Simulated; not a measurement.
**Simulated STM of Rh(100)-c(2x2)-H, hollow site**

The cell holds 9 atoms: 8 Rh and 1 H. Cell: a = 3.800 Å, b = 3.800 Å, c = 23.200 Å, α = 90.0°, β = 90.0°, γ = 90.0°. Vacuum lies along c.

```xyz
9
Lattice="3.8000 0.0000 0.0000 0.0000 3.8000 0.0000 0.0000 0.0000 23.2000" Properties=species:S:1:pos:R:3
Rh    0.0000    1.9000    8.5000
Rh    1.9000    0.0000    8.5000
Rh    0.0000    0.0000   10.4000
Rh    1.9000    1.9000   10.4000
Rh    0.0000    1.9000   12.3311
Rh    1.9000    0.0000   12.3301
Rh    0.0000    0.0000   14.2299
Rh    1.9000    1.9000   14.2299
H     1.9000    0.0000   14.8307
```

- method: plane-wave DFT, PBE, built-in PAW; Tersoff-Hamann images (and 1 further level or step)
- program: unnamed code
- settings of one run: cutoff 600 eV, 16×16×1 k-mesh, Fermi-Dirac occupations, smearing width 0.05 eV, surface Rh(100)-c(2x2)-H, hollow site, biases (-0.1, -0.5, -1, 0.1, 0.5, 1) V, heights (3.5) Å
- cost: 4 runs, 2.2 min in all on 4 threads of Arm Neoverse V1, shared host (the runs of this entry)
- notes: The program’s warnings: xc potential rough in thin density. Windows of 0.1 eV or less hold few states of the mesh, so their images are sensitive to sampling. The in-plane cell was held at the value typed in, not relaxed. Spin-orbit coupling is left out, which matters for the bands of elements this heavy.
- work function: 5.26 eV
- filled states, sample bias -0.1 V, setpoint the mean density at 3.5 Å: corrugation 0.16 Å, highest over Rh
- filled states, sample bias -0.5 V, setpoint the mean density at 3.5 Å: corrugation 0.11 Å, highest over Rh
- filled states, sample bias -1 V, setpoint the mean density at 3.5 Å: corrugation 0.080 Å, highest over Rh
- empty states, sample bias +0.1 V, setpoint the mean density at 3.5 Å: corrugation 0.11 Å, highest over Rh
- empty states, sample bias +0.5 V, setpoint the mean density at 3.5 Å: corrugation 0.067 Å, highest over Rh
- empty states, sample bias +1 V, setpoint the mean density at 3.5 Å: corrugation 0.067 Å, highest over Rh

The bright spots lie over Rh in the filled states and over Rh in the empty states, with corrugations from 0.067 to 0.16 Å. Between 3 and 5 Å the density falls as exp(−2κz) with κ from 1.18 to 1.32 Å⁻¹, so the current drops by a factor of 11 to 14 per ångström.

[Logs are printed without paths, hosts, clocks, repeated set-up lines and the standing remarks that a program may print on its own settings, such as how far it seeks lower states.]

[Hosts, paths, dates, database ids (printed as entryN), source tags and the programs' standing remarks are cut or masked in the printed files.]
